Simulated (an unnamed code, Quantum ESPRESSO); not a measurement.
# 1T-TiO2, 2 layers, AB stacking in a field-effect set-up, part 7 of 9

How rigid are the bands of 1T-TiO2, 2 layers, AB stacking under field-effect doping?

Quantum ESPRESSO 7.5; plane-wave DFT, PBE, GBRV ultrasoft pseudopotentials; geometry by the unnamed code with PAW datasets.

So far. Step 19 (Band structure: charge -0.0929 e against a gate): Along this path the valence top lies between K and Γ and the conduction bottom at Γ.

### 21. Projected density of states

Level of this step: projected DOS under the gate (Quantum ESPRESSO).

Projections on atomic orbitals tell which layers and orbitals hold the states near the zero of energy.

pdos.in reads:

```
&projwfc
  prefix = 'g3'
  outdir = './out'
  filpdos = 'pdos'
  Emin = -2.956
  Emax = 3.044
  DeltaE = 0.04
  ngauss = 0
  degauss = 0.005
/
```

On the command line:

```sh
$ OMP_NUM_THREADS=1 mpirun -n 4 projwfc.x -in pdos.in > pdos.out
```

The program printed:

```text
[banner, memory and clock lines left out]
Program PROJWFC v.7.5 starts

          URL

     ./out/g3.save/

     IMPORTANT: XC functional enforced from input :
     Exchange-correlation= PBE
                           (   1   4   3   4   0   0   0)
     Any further DFT definition will be discarded
     Please, verify this is what you really want

     Adding charged plate to compensate the charge of the system - add_gatefield
     see PRB 89, 245406 (2014), works only for 2D systems perpendicular to z
                                i.e. 3rd lattice vector is (0,0,c)

        prefactor of the potential in [Ha a.u.]:    -0.021268
               position of the gate within cell:     0.19191
         ion-gate + gate-gate contribution to the total energy:   -24.119859
                         gate-gate contribution:     0.018807

        Adding potential to prevent charge spilling into region of the gate
        Potential is linearly increased and decreased within the first/last eopreg of block_size
        block_size =  0.13235 in units of unit cell length
        block_height =  2.00000 in Ry

     Check: negative core charge=   -0.000002

     negative rho (up, down):  8.011E-03 0.000E+00

     Adding external electric field

     Computed dipole along edir(3) :
        Dipole               -0.9793 Ry au,         -2.4891 Debye
        Dipole field         -0.0079 Ry au,

        Potential amp.        0.8878 Ry
        Total length         56.5409 bohr

     Gaussian broadening (read from input): ngauss,degauss=   0    0.005000

     Calling projwave ....
     one sub-group per band group will be used

     linear algebra parallelized on   4 procs

  Problem Sizes
  natomwfc =           36
  nx       =           18
  nbnd     =           30
  nkstot   =           19
  npwx     =         1735
  nkb      =           88

     Atomic states used for projection
     (read from pseudopotential files):

     state #   1: atom   1 (O  ), wfc  1 (l=0 m= 1)
     state #   2: atom   1 (O  ), wfc  2 (l=1 m= 1)
     state #   3: atom   1 (O  ), wfc  2 (l=1 m= 2)
     state #   4: atom   1 (O  ), wfc  2 (l=1 m= 3)
     state #   5: atom   2 (Ti ), wfc  1 (l=0 m= 1)
     state #   6: atom   2 (Ti ), wfc  2 (l=1 m= 1)
     state #   7: atom   2 (Ti ), wfc  2 (l=1 m= 2)
     state #   8: atom   2 (Ti ), wfc  2 (l=1 m= 3)
     state #   9: atom   2 (Ti ), wfc  3 (l=0 m= 1)
     state #  10: atom   2 (Ti ), wfc  4 (l=2 m= 1)
     state #  11: atom   2 (Ti ), wfc  4 (l=2 m= 2)
     state #  12: atom   2 (Ti ), wfc  4 (l=2 m= 3)
     state #  13: atom   2 (Ti ), wfc  4 (l=2 m= 4)
     state #  14: atom   2 (Ti ), wfc  4 (l=2 m= 5)
     state #  15: atom   3 (O  ), wfc  1 (l=0 m= 1)
     state #  16: atom   3 (O  ), wfc  2 (l=1 m= 1)
     state #  17: atom   3 (O  ), wfc  2 (l=1 m= 2)
     state #  18: atom   3 (O  ), wfc  2 (l=1 m= 3)
     state #  19: atom   4 (O  ), wfc  1 (l=0 m= 1)
     state #  20: atom   4 (O  ), wfc  2 (l=1 m= 1)
     state #  21: atom   4 (O  ), wfc  2 (l=1 m= 2)
     state #  22: atom   4 (O  ), wfc  2 (l=1 m= 3)
     state #  23: atom   5 (Ti ), wfc  1 (l=0 m= 1)
     state #  24: atom   5 (Ti ), wfc  2 (l=1 m= 1)
     state #  25: atom   5 (Ti ), wfc  2 (l=1 m= 2)
     state #  26: atom   5 (Ti ), wfc  2 (l=1 m= 3)
     state #  27: atom   5 (Ti ), wfc  3 (l=0 m= 1)
     state #  28: atom   5 (Ti ), wfc  4 (l=2 m= 1)
     state #  29: atom   5 (Ti ), wfc  4 (l=2 m= 2)
     state #  30: atom   5 (Ti ), wfc  4 (l=2 m= 3)
     state #  31: atom   5 (Ti ), wfc  4 (l=2 m= 4)
     state #  32: atom   5 (Ti ), wfc  4 (l=2 m= 5)
     state #  33: atom   6 (O  ), wfc  1 (l=0 m= 1)
     state #  34: atom   6 (O  ), wfc  2 (l=1 m= 1)
     state #  35: atom   6 (O  ), wfc  2 (l=1 m= 2)
     state #  36: atom   6 (O  ), wfc  2 (l=1 m= 3)

[... projections of each state ...]
Lowdin Charges:

     Atom #   1: total charge =   6.8036, s =  1.8248,
     Atom #   1: total charge =   6.8036, p =  4.9789, pz=  1.6829, px=  1.6480, py=  1.6480,
     Atom #   1: total charge =   6.8036, d =  0.0000, dz2=  0.0000, dxz=  0.0000, dyz=  0.0000, dx2-y2=  0.0000, dxy=  0.0000,
     Atom #   2: total charge =  10.4532, s =  2.4025,
     Atom #   2: total charge =  10.4532, p =  5.9929, pz=  1.9992, px=  1.9969, py=  1.9969,
     Atom #   2: total charge =  10.4532, d =  2.0577, dz2=  0.2868, dxz=  0.4605, dyz=  0.4605, dx2-y2=  0.4250, dxy=  0.4250,
     Atom #   3: total charge =   6.7337, s =  1.8269,
     Atom #   3: total charge =   6.7337, p =  4.9068, pz=  1.6428, px=  1.6320, py=  1.6320,
     Atom #   3: total charge =   6.7337, d =  0.0000, dz2=  0.0000, dxz=  0.0000, dyz=  0.0000, dx2-y2=  0.0000, dxy=  0.0000,
     Atom #   4: total charge =   6.7440, s =  1.8267,
     Atom #   4: total charge =   6.7440, p =  4.9173, pz=  1.6496, px=  1.6339, py=  1.6339,
     Atom #   4: total charge =   6.7440, d =  0.0000, dz2=  0.0000, dxz=  0.0000, dyz=  0.0000, dx2-y2=  0.0000, dxy=  0.0000,
     Atom #   5: total charge =  10.4297, s =  2.3993,
     Atom #   5: total charge =  10.4297, p =  5.9930, pz=  1.9992, px=  1.9969, py=  1.9969,
     Atom #   5: total charge =  10.4297, d =  2.0375, dz2=  0.2840, dxz=  0.4497, dyz=  0.4497, dx2-y2=  0.4270, dxy=  0.4270,
     Atom #   6: total charge =   6.7395, s =  1.8272,
     Atom #   6: total charge =   6.7395, p =  4.9123, pz=  1.6484, px=  1.6319, py=  1.6319,
     Atom #   6: total charge =   6.7395, d =  0.0000, dz2=  0.0000, dxz=  0.0000, dyz=  0.0000, dx2-y2=  0.0000, dxy=  0.0000,
     Spilling Parameter:   0.0039
```

This step gave:

- spilling of the projection: 0.0039

The density of states has structure finer than the step of the table below, so its rows give means over 0.2 eV, whole bins alone (the curve runs from -3.00 to 0.960 eV). Peaks (eV: height): -2.68: 3.83, 0.44: 8.55, 0.60: 8.78.

Gaussian width 0.005 Ry; cut where the computed bands begin to run out. Table of density of states by energy, zero at the Fermi level; means over each step:

| energy (eV) | density of states (states/eV a cell) |
| --- | --- |
| -2.8 | 2.50 |
| -2.6 | 2.41 |
| -2.4 | 0.0358 |
| -2.2 | 0 |
| -2.0 | 0 |
| -1.8 | 0 |
| -1.6 | 0 |
| -1.4 | 0 |
| -1.2 | 0 |
| -1.0 | 0 |
| -0.8 | 0 |
| -0.6 | 0 |
| -0.4 | 0 |
| -0.2 | 0.0326 |
| 0.0 | 0.996 |
| 0.2 | 5.78 |
| 0.4 | 7.78 |
| 0.6 | 7.27 |
| 0.8 | 3.90 |

Projected DOS an atom over height of the atomic layer and energy from the Fermi level. Columns are the atomic layers from the bottom up.

Values in states/eV, 22 rows by 6 columns, each cell a mean:
```
0.16 2.33 0.17 0.13 1.56 0.13
0.11 1.32 0.12 0.24 2.82 0.24
0.17 2.32 0.19 0.34 4.58 0.33
0.31 4.20 0.33 0.11 2.30 0.12
0.20 3.67 0.21 0.02 0.74 0.04
0.02 0.64 0.02 0.00 0.03 0.00
0.00 0.02 0.00 0.00 0.00 0.00
0.00 0.00 0.00 0.00 0.00 0.00
0.00 0.00 0.00 0.00 0.00 0.00
0.00 0.00 0.00 0.00 0.00 0.00
0.00 0.00 0.00 0.00 0.00 0.00
0.00 0.00 0.00 0.00 0.00 0.00
0.00 0.00 0.00 0.00 0.00 0.00
0.00 0.00 0.00 0.00 0.00 0.00
0.00 0.00 0.00 0.00 0.00 0.00
0.00 0.00 0.00 0.00 0.00 0.00
0.00 0.00 0.00 0.00 0.00 0.00
0.00 0.00 0.00 0.00 0.00 0.00
0.00 0.00 0.00 0.00 0.00 0.00
0.06 0.01 0.09 0.81 0.02 0.82
0.09 0.01 0.13 1.19 0.04 1.21
0.45 0.02 0.53 1.06 0.07 1.10
```
Columns: height of the atomic layer (Å) from 11.9 to 18.3 (not evenly spaced); rows upwards: energy from the Fermi level (eV) from -3.00 to 0.960.

The atomic orbitals miss 0.4 % of the occupied states; for empty states the projections can miss much more.

On so few k points the sharp peaks and dips of the DOS are largely sampling.

(Part 7 of 9 ends here.)

[Logs are printed without paths, hosts, clocks, repeated set-up lines and the standing remarks that a program may print on its own settings, such as how far it seeks lower states.]

[Hosts, paths, dates, database ids (printed as entryN), source tags and the programs' standing remarks are cut or masked in the printed files.]

[Maps of the electrostatic potential energy from the unnamed code leave out the sawtooth potential of an applied field or a dipole correction, so their vacuum need not be flat; planar profiles and work functions include it.]
